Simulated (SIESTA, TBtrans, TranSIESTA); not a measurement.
# Transport through Si chain with one Au atom in line

Wanted: T(E) and the current-voltage curve of Si chain with one Au atom in line. The current runs along the third cell vector; the first and last atoms are layers of the leads.

Program: SIESTA 5.4.2, TranSIESTA 5.4.2 and TBtrans 5.4.2. Level of theory: PBEsol, numerical atomic orbitals (DZP), PseudoDojo norm-conserving files converted to PSML; Green functions with half-infinite leads, in the first sound run; inputs show where later runs differ. Results are calculated unless marked as measured.

### Step 1. Starting point

The cell holds 13 atoms: 12 Si and 1 Au. Its edges and angles: a = 9.000 Å, b = 9.000 Å, c = 28.885 Å, α = 90.0°, β = 90.0°, γ = 90.0°. Regions: left electrode layer, 4 atoms (4 Si); scattering region, 5 atoms (4 Si and 1 Au); right electrode layer, 4 atoms (4 Si). Vacuum lies along a and b. The structure's axis is c.

Coordinates:

```xyz
13
Lattice="9.0000 0.0000 0.0000 0.0000 9.0000 0.0000 0.0000 0.0000 28.8848" Properties=species:S:1:pos:R:3
Si    4.5000    4.5000    1.1000
Si    4.5000    4.5000    3.3000
Si    4.5000    4.5000    5.5000
Si    4.5000    4.5000    7.7000
Si    4.5000    4.5000    9.9000
Si    4.5000    4.5000   12.1000
Au    4.5000    4.5000   14.4424
Si    4.5000    4.5000   16.7848
Si    4.5000    4.5000   18.9848
Si    4.5000    4.5000   21.1848
Si    4.5000    4.5000   23.3848
Si    4.5000    4.5000   25.5848
Si    4.5000    4.5000   27.7848
```

### Step 2. One principal layer of the lead

First the electrode alone: a periodic run of one principal layer, saved for the self-energies. Its Fermi level is the reference for all that follows.

File ELEC.fdf:

```
SystemLabel ELEC
NumberOfAtoms 4
NumberOfSpecies 2
%block ChemicalSpeciesLabel
  1 14 Si
  2 79 Au
%endblock ChemicalSpeciesLabel
LatticeConstant 1.0 Ang
%block LatticeVectors
  9.000000 0.000000 0.000000
  0.000000 9.000000 0.000000
  0.000000 0.000000 8.800000
%endblock LatticeVectors
AtomicCoordinatesFormat Ang
%block AtomicCoordinatesAndAtomicSpecies
  4.500000 4.500000 1.100000 1
  4.500000 4.500000 3.300000 1
  4.500000 4.500000 5.500000 1
  4.500000 4.500000 7.700000 1
%endblock AtomicCoordinatesAndAtomicSpecies
XC.Functional GGA
XC.Authors PBEsol
PAO.BasisSize DZP
PAO.EnergyShift 0.01 Ry
PAO.SplitNorm 0.15
Mesh.Cutoff 300 Ry
ElectronicTemperature 300 K
Spin non-polarized
MaxSCFIterations 200
SCF.MustConverge true
SCF.DM.Tolerance 0.0001
SCF.H.Tolerance 0.001 eV
SCF.Mixer.Method Pulay
SCF.Mixer.Weight 0.1
SCF.Mixer.History 10
WriteMullikenPop 1
%block kgrid.MonkhorstPack
  1 0 0 0.0
  0 1 0 0.0
  0 0 36 0.0
%endblock kgrid.MonkhorstPack
Diag.ParallelOverK true
TS.HS.Save true
TS.DE.Save true
```

The run is started by

```console
$ OMP_NUM_THREADS=1 mpirun -n 2 siesta ELEC.fdf > main.lead.out
```

The program printed:

```text
[set-up: chosen lines alone; mixer, timer, moment and ruler lines and repeats of a warning are left out throughout]
                           *  WELCOME TO SIESTA  *
reinit: Reading from file ELEC.fdf
reinit: System Label: ELEC
Semicore shell(s) with  8 electrons included in the valence for Au
%block PAO.Basis                 # Define Basis set
# WARNING: This information might be incomplete!
Si                    2                    # Species label, number of l-shells
 n=3   0   2                         # n, l, Nzeta
   5.392      3.854
   1.000      1.000
 n=3   1   2 P   1                   # n, l, Nzeta, Polarization, NzetaPol
   6.817      4.937
   1.000      1.000
Au                    5                    # Species label, number of l-shells
 n=5   0   1                         # n, l, Nzeta
   2.437
   1.000
 n=6   0   2                         # n, l, Nzeta
   6.081      4.409
   1.000      1.000
 n=5   1   1                         # n, l, Nzeta
   2.873
   1.000
 n=6   1   1                         # n, l, Nzeta
   6.081
   1.000
 n=5   2   2                         # n, l, Nzeta
   4.658      3.122
   1.000      1.000
%endblock PAO.Basis
siesta: System type = chain
initatomlists: Number of atoms, orbitals, and projectors:      4    52    72
redata: Spin configuration                          = none
redata: Mesh Cutoff                                 =   300.0000 Ry
redata: Max. number of SCF Iter                     =      200
Total number of electrons:    16.000000
siesta: k-grid: Number of k-points = 19
Attempting to read DM from file... Failed...
InitMesh: MESH = 96 x 96 x 96 = 884736
InitMesh: Mesh cutoff (required, used) =   300.000   314.456 Ry
[...]
iscf     Eharris(eV)        E_KS(eV)     FreeEng(eV)     dDmax    Ef(eV) dHmax(eV)
   scf:    1     -451.076775     -450.294990     -450.302601  1.244778 -4.649449  0.128864
   scf:    2     -450.298508     -450.296755     -450.304378  0.001728 -4.658681  0.115100
   scf:    3     -450.309297     -450.303389     -450.310991  0.014070 -4.732327  0.010015
   scf:    4     -450.303465     -450.303431     -450.311020  0.000910 -4.733198  0.003336
   scf:    5     -450.303443     -450.303439     -450.311014  0.000795 -4.736071  0.013247
   scf:    6     -450.303432     -450.303437     -450.311021  0.000512 -4.729825  0.000083
mix: Pulay -- inversion failed, > SVD [rank/size] 3 / 5
   scf:    7     -450.303437     -450.303437     -450.311021  0.000004 -4.729862  0.000001
SCF Convergence by DM+H criterion
max |DM_out - DM_in|         :     0.0000040002
max |H_out - H_in|      (eV) :     0.0000007405
SCF cycle converged after 7 iterations
[...]
siesta: E_KS(eV) =             -450.3034
[...]
Max    0.000000    constrained
[...]
siesta: Final energy (eV):
siesta:  Band Struct. =    -139.489418
siesta:       Kinetic =     156.533837
siesta:       Hartree =     327.859166
siesta:         Edftu =       0.000000
siesta:       Eso     =       0.000000
siesta:    Ext. field =       0.000000
siesta:         Exch. =    -138.820084
siesta:         Corr. =     -19.226911
siesta:     Bulk bias =       0.000000
siesta:   Exch.-corr. =    -158.046995
siesta:  Ion-electron =    -788.622801
siesta:       Ion-ion =      11.973356
siesta:       Ekinion =       0.000000
siesta: D3 dispersion =       0.000000
siesta:         Total =    -450.303437
siesta:         Fermi =      -4.729862
[...]
WARNING: BASIS_ENTHALPY and BASIS_HARRIS_ENTHALPY files are deprecated. They will be removed in future releases.
[...]
Mulliken Atomic Populations:
Atom #   charge [q] valence [e]  Species
     1    -0.000000    4.000000  Si
     2     0.000000    4.000000  Si
     3    -0.000000    4.000000  Si
     4     0.000000    4.000000  Si
--------------------
 Total    -0.000000
[...]
Job completed
Job completed
```

Run time: 9.9 s. Hardware: 2 MPI ranks of Arm Neoverse N1, shared host; peak memory 0.44 GiB.

This step gave:

```
free energy                                    : -450.3110 eV
Fermi energy                                   : -4.730 eV
orbitals                                       : 52
largest coupling past the next principal layer : 0 eV
```

SIESTA lists orbital radii in bohr. The longest on the lead's atoms, 6.82 bohr, is 3.61 Å, so two such orbitals overlap up to 7.21 Å; the nearest atoms of layers two apart are 11.00 Å apart. The projectors of the pseudopotentials let the Hamiltonian reach a little farther than the overlap.

The open system couples each principal layer to its neighbours alone. The stored Hamiltonian has no element past the next layer.

### Step 3. The junction at zero bias, case first run

This step: PBEsol, numerical atomic orbitals (DZP), PseudoDojo norm-conserving files converted to PSML; open system by non-equilibrium Green functions (TranSIESTA 5.4.2).

The scattering region is made self-consistent with the leads attached; the density comes from a contour in the complex plane, and the charge is free to flow in or out.

File DEV.fdf:

```
SystemLabel DEV
NumberOfAtoms 13
NumberOfSpecies 2
%block ChemicalSpeciesLabel
  1 14 Si
  2 79 Au
%endblock ChemicalSpeciesLabel
LatticeConstant 1.0 Ang
%block LatticeVectors
  9.000000 0.000000 0.000000
  0.000000 9.000000 0.000000
  0.000000 0.000000 28.884800
%endblock LatticeVectors
AtomicCoordinatesFormat Ang
%block AtomicCoordinatesAndAtomicSpecies
  4.500000 4.500000 1.100000 1
  4.500000 4.500000 3.300000 1
  4.500000 4.500000 5.500000 1
  4.500000 4.500000 7.700000 1
  4.500000 4.500000 9.900000 1
  4.500000 4.500000 12.100000 1
  4.500000 4.500000 14.442400 2
  4.500000 4.500000 16.784800 1
  4.500000 4.500000 18.984800 1
  4.500000 4.500000 21.184800 1
  4.500000 4.500000 23.384800 1
  4.500000 4.500000 25.584800 1
  4.500000 4.500000 27.784800 1
%endblock AtomicCoordinatesAndAtomicSpecies
XC.Functional GGA
XC.Authors PBEsol
PAO.BasisSize DZP
PAO.EnergyShift 0.01 Ry
PAO.SplitNorm 0.15
Mesh.Cutoff 300 Ry
ElectronicTemperature 300 K
Spin non-polarized
MaxSCFIterations 200
SCF.MustConverge true
SCF.DM.Tolerance 0.002
SCF.H.Tolerance 0.03 eV
TS.SCF.DM.Tolerance 0.0001
TS.SCF.H.Tolerance 2.205e-04 Ry
SCF.Mixer.Method Pulay
SCF.Mixer.Weight 0.1
SCF.Mixer.History 10
WriteMullikenPop 1
%block kgrid.MonkhorstPack
  1 0 0 0.0
  0 1 0 0.0
  0 0 6 0.0
%endblock kgrid.MonkhorstPack
%block TS.Elecs
  Left
  Right
%endblock TS.Elecs
%block TS.Elec.Left
  HS ELEC.TSHS
  DM-init bulk
  chemical-potential Left
  semi-inf-direction -A3
  electrode-position 1
  bulk true
  Eta 0.0001 eV
  Out-of-core true
  tbt.Out-of-core false
%endblock TS.Elec.Left
%block TS.Elec.Right
  HS ELEC.TSHS
  DM-init bulk
  chemical-potential Right
  semi-inf-direction +A3
  electrode-position end -1
  bulk true
  Eta 0.0001 eV
  Out-of-core true
  tbt.Out-of-core false
%endblock TS.Elec.Right
%block TS.ChemPots
  Left
  Right
%endblock TS.ChemPots
%block TS.ChemPot.Left
  mu V/2
  contour.eq
    begin
      C-Left
      T-Left
    end
%endblock TS.ChemPot.Left
%block TS.Contour.C-Left
  part circle
  from -130.0 eV + V/2 to -10 kT + V/2
  points 40
  method g-legendre
%endblock TS.Contour.C-Left
%block TS.Contour.T-Left
  part tail
  from prev to inf
  points 10
  method g-fermi
%endblock TS.Contour.T-Left
%block TS.ChemPot.Right
  mu -V/2
  contour.eq
    begin
      C-Right
      T-Right
    end
%endblock TS.ChemPot.Right
%block TS.Contour.C-Right
  part circle
  from -130.0 eV - V/2 to -10 kT - V/2
  points 40
  method g-legendre
%endblock TS.Contour.C-Right
%block TS.Contour.T-Right
  part tail
  from prev to inf
  points 10
  method g-fermi
%endblock TS.Contour.T-Right
TS.Elecs.Neglect.Principal true
TS.Contours.Eq.Pole 2.5 eV
%block TS.Contours.nEq
  neq
%endblock TS.Contours.nEq
%block TS.Contour.nEq.neq
  part line
  from -|V|/2 - 5 kT to |V|/2 + 5 kT
  delta 0.02 eV
  method mid-rule
%endblock TS.Contour.nEq.neq
SaveElectrostaticPotential true
DM.UseSaveDM true
SolutionMethod transiesta
TS.Voltage 0 eV
TS.SCF.dQ.Converge false
TS.Contours.nEq.Eta 0.005 eV
```

The run is started by

```console
$ OMP_NUM_THREADS=1 mpirun -n 2 siesta DEV.fdf > main.scf0.out
```

The program printed:

```text
[set-up: chosen lines alone; mixer, timer, moment and ruler lines and repeats of a warning are left out throughout]
                           *  WELCOME TO SIESTA  *
reinit: Reading from file DEV.fdf
reinit: System Label: DEV
Semicore shell(s) with  8 electrons included in the valence for Au
# WARNING: This information might be incomplete!
siesta: System type = chain
initatomlists: Number of atoms, orbitals, and projectors:     13   175   241
redata: Spin configuration                          = none
redata: Mesh Cutoff                                 =   300.0000 Ry
redata: Max. number of SCF Iter                     =      200
Total number of electrons:    67.000000
siesta: k-grid: Number of k-points = 4
ts: Voltage                                         =    0.0000 Volts
ts: Electronic temperature                          =  300.000000 K
ts: Solution method                                 =    BTD
ts:           >> Electrodes <<
ts: >> Left
ts:   Semi-infinite direction for electrode         = negative wrt. E3
ts:   Chemical shift                                =    0.000000 eV
ts:   Electronic temperature                        =  300.000000 K
ts:   Bulk H, S in electrode region                 =    T
ts: >> Right
ts:   Semi-infinite direction for electrode         = positive wrt. E3
ts:   Chemical shift                                =    0.000000 eV
ts:   Electronic temperature                        =  300.000000 K
ts:   Bulk H, S in electrode region                 =    T
ts:            >> Residual contour <<
ts:    Number of poles                              =   16
ts:          >> Equilibrium contour <<
 Left principal cell is perfect!
 Right principal cell is perfect!
Attempting to read DM, EDM from TSDE file... Failed...
Attempting to read DM from file... Failed...
transiesta: Initialization run using siesta
InitMesh: MESH = 96 x 96 x 320 = 2949120
InitMesh: Mesh cutoff (required, used) =   300.000   314.456 Ry
[...]
iscf     Eharris(eV)        E_KS(eV)     FreeEng(eV)     dDmax    Ef(eV) dHmax(eV)
   scf:    1    -3902.009930    -4876.048481    -4876.069428  2.000000 -3.744043169.344390
   scf:    2    -2974.524368    -4771.751831    -4771.786139  1.743023 -6.218294143.779632
   scf:    3    -5445.290924    -5332.540006    -5332.570677  0.546836 -4.537432 26.236223
   scf:    4    -5368.331345    -5355.783061    -5355.813273  0.259277 -4.659353 13.239227
   scf:    5    -5360.767011    -5358.898729    -5358.930477  0.098545 -4.644834  6.438283
   scf:    6    -5359.692148    -5359.331222    -5359.364262  0.028331 -4.660940  4.629951
   scf:    7    -5359.424647    -5359.675226    -5359.710811  0.051996 -4.669452  1.937461
   scf:    8    -5359.716913    -5359.718809    -5359.754770  0.032859 -4.713223  2.015740
   scf:    9    -5359.718594    -5359.755430    -5359.791265  0.028813 -4.739606  0.635678
   scf:   10    -5359.776953    -5359.769049    -5359.804893  0.004189 -4.737863  0.253417
   scf:   11    -5359.755000    -5359.767283    -5359.802585  0.011687 -4.738300  0.663428
   scf:   12    -5359.753039    -5359.768670    -5359.804373  0.017099 -4.740281  0.540386
   scf:   13    -5359.773447    -5359.774012    -5359.809521  0.005207 -4.742292  0.076194
   scf:   14    -5359.773892    -5359.774037    -5359.809599  0.001248 -4.741797  0.036083
   scf:   15    -5359.774158    -5359.774110    -5359.809637  0.001463 -4.742309  0.005841
SCF Convergence by DM+H criterion
max |DM_out - DM_in|         :     0.0014631241
max |H_out - H_in|      (eV) :     0.0058410748
SCF cycle converged after 15 iterations
[...]
*  WELCOME TO TRANSIESTA  *
[...]
transiesta: Initializing bulk DM in electrodes.
[...]
transiesta: Charge distribution, target =     67.00000
Total charge                  [Q]  :     66.99098
Device                        [D]  :     33.66264
Left                          [E1] :    14.64289
Left                 / device [C1] :     1.34272
Right                         [E2] :    14.64289
Right                / device [C2] :     1.34272
Other                         [O]  :      1.35711
Excess charge                [dQ]  : -9.02190E-03
ts-q:         D        E1        C1        E2        C2         dQ
ts-q:    34.135    14.643     1.416    14.643     1.416  0.611E+00
[...]
iscf     Eharris(eV)        E_KS(eV)     FreeEng(eV)     dDmax    Ef(eV) dHmax(eV)
ts-scf:    1    -5813.114894    -5808.881530    -5808.881530  0.153000 -4.742309  2.917297
ts-q:    32.875    14.643     1.271    14.643     1.271 -0.939E+00
ts-scf:    2    -5777.900462    -5796.312491    -5796.312491  0.220767 -4.742309  4.797985
ts-q:    33.740    14.643     1.355    14.643     1.355  0.933E-01
ts-scf:    3    -5811.994861    -5804.841233    -5804.841233  0.131998 -4.742309  0.549553
ts-q:    33.671    14.643     1.348    14.643     1.348  0.107E-01
ts-scf:    4    -5803.630009    -5804.243989    -5804.243989  0.011806 -4.742309  0.102272
ts-q:    33.654    14.643     1.340    14.643     1.340 -0.233E-01
ts-scf:    5    -5803.531388    -5803.890997    -5803.890997  0.011080 -4.742309  0.090791
ts-q:    33.755    14.643     1.352    14.643     1.352  0.102E+00
ts-scf:    6    -5805.857187    -5804.888227    -5804.888227  0.017661 -4.742309  0.562460
ts-q:    33.709    14.643     1.344    14.643     1.344  0.397E-01
ts-scf:    7    -5803.826342    -5804.361404    -5804.361404  0.011648 -4.742309  0.250942
ts-q:    33.614    14.643     1.328    14.643     1.328 -0.871E-01
ts-scf:    8    -5802.145526    -5803.280143    -5803.280143  0.022494 -4.742309  0.381977
ts-q:    33.667    14.643     1.342    14.643     1.342 -0.640E-02
ts-scf:    9    -5804.815744    -5804.047351    -5804.047351  0.019085 -4.742309  0.029071
ts-q:    33.657    14.643     1.342    14.643     1.342 -0.164E-01
ts-scf:   10    -5803.922207    -5803.985599    -5803.985599  0.000766 -4.742309  0.078728
ts-q:    33.656    14.643     1.339    14.643     1.339 -0.236E-01
ts-scf:   11    -5803.770344    -5803.878649    -5803.878649  0.003594 -4.742309  0.080923
ts-q:    33.663    14.643     1.339    14.643     1.339 -0.159E-01
ts-scf:   12    -5803.975950    -5803.926799    -5803.926799  0.000611 -4.742309  0.037249
ts-q:    33.669    14.643     1.340    14.643     1.340 -0.860E-02
ts-scf:   13    -5804.039296    -5803.982616    -5803.982616  0.000968 -4.742309  0.000538
ts-q:    33.669    14.643     1.340    14.643     1.340 -0.870E-02
ts-scf:   14    -5803.981609    -5803.982118    -5803.982118  0.000008 -4.742309  0.000110
SCF Convergence by DM+H criterion
max |DM_out - DM_in|         :     0.0000076621
max |H_out - H_in|      (eV) :     0.0001095797
     Q(TS) - Q(dev)          :    -0.0086959501
SCF cycle converged after 14 iterations
[...]
siesta: E_KS(eV) =            -5360.2652
[...]
Max    0.832156    constrained
[...]
Max    0.832156    constrained
[...]
transiesta: Charge distribution, target =     67.00000
Total charge                  [Q]  :     66.99130
Device                        [D]  :     33.66907
Left                          [E1] :    14.64289
Left                 / device [C1] :     1.33967
Right                         [E2] :    14.64289
Right                / device [C2] :     1.33967
Other                         [O]  :      1.35711
Excess charge                [dQ]  : -8.69595E-03
[...]
siesta: Final energy (eV):
siesta:  Band Struct. =   -1106.353236
siesta:       Kinetic =    1624.790569
siesta:       Hartree =    3957.009307
siesta:         Edftu =       0.000000
siesta:       Eso     =       0.000000
siesta:    Ext. field =       0.000000
siesta:         Exch. =   -1055.329380
siesta:         Corr. =    -100.416055
siesta:     Bulk bias =       0.000000
siesta:   Exch.-corr. =   -1155.745434
siesta:  Ion-electron =   -9651.646776
siesta:       Ion-ion =    -134.672881
siesta:       Ekinion =       0.000000
siesta: D3 dispersion =       0.000000
siesta:         Total =   -5360.265216
ts:         E-dN  =       0.000000
ts:     Band Stru =    -841.075498
ts:       Kinetic =    1320.408615
ts:      Ion-elec =   -9790.981725
ts:         Total =   -5803.982118
siesta:         Fermi =      -4.742309
siesta: Atomic forces (eV/Ang):
siesta:      1    0.000000    0.000000    0.002107
siesta:      2   -0.000000    0.000000    0.003120
siesta:      3   -0.000000   -0.000000    0.000580
siesta:      4   -0.000000   -0.000000    0.345124
siesta:      5    0.000000   -0.000000    0.832156
siesta:      6   -0.000000    0.000000   -0.445161
siesta:      7    0.000000   -0.000000    0.000003
siesta:      8   -0.000000   -0.000000    0.445162
siesta:      9   -0.000000   -0.000000   -0.832155
siesta:     10    0.000000    0.000000   -0.345125
siesta:     11    0.000000    0.000000   -0.000581
siesta:     12    0.000000    0.000000   -0.003121
siesta:     13   -0.000000   -0.000000   -0.002108
siesta: ----------------------------------------
siesta:    Tot    0.000000   -0.000000   -0.000001
[...]
WARNING: BASIS_ENTHALPY and BASIS_HARRIS_ENTHALPY files are deprecated. They will be removed in future releases.
[...]
Mulliken Atomic Populations:
Atom #   charge [q] valence [e]  Species
     1    -0.000000    4.000000  Si
     2     0.000000    4.000000  Si
     3    -0.000200    4.000200  Si
     4     0.008917    3.991083  Si
     5    -0.034211    4.034211  Si
     6    -0.058411    4.058411  Si
     7     0.176503   18.823497  Au
     8    -0.058411    4.058411  Si
     9    -0.034210    4.034210  Si
    10     0.008917    3.991083  Si
    11    -0.000200    4.000200  Si
    12     0.000000    4.000000  Si
    13     0.000000    4.000000  Si
--------------------
 Total     0.008696
[...]
dhscf: Vacuum level (max, mean) =   -0.043489   -0.107235 eV
[...]
Job completed
Job completed
```

Wall time 77 s (2 MPI ranks); peak memory 0.79 GiB.

This step gave:

| Property | Result |
| --- | --- |
| orbitals | 175 |
| excess charge of the open region | -0.0087 e |

The open region is not held to a fixed charge; it ends 0.0087 electron under neutrality, which is small.

[end of part 1 of 4]

[Logs are printed without paths, hosts, clocks, repeated set-up lines and the standing remarks that a program may print on its own settings, such as how far it seeks lower states.]

[Hosts, paths, dates, database ids (printed as entryN), source tags and the programs' standing remarks are cut or masked in the printed files.]

[The hand estimate by Mott's formula is printed only where it lies within 25 % of the full integral.]
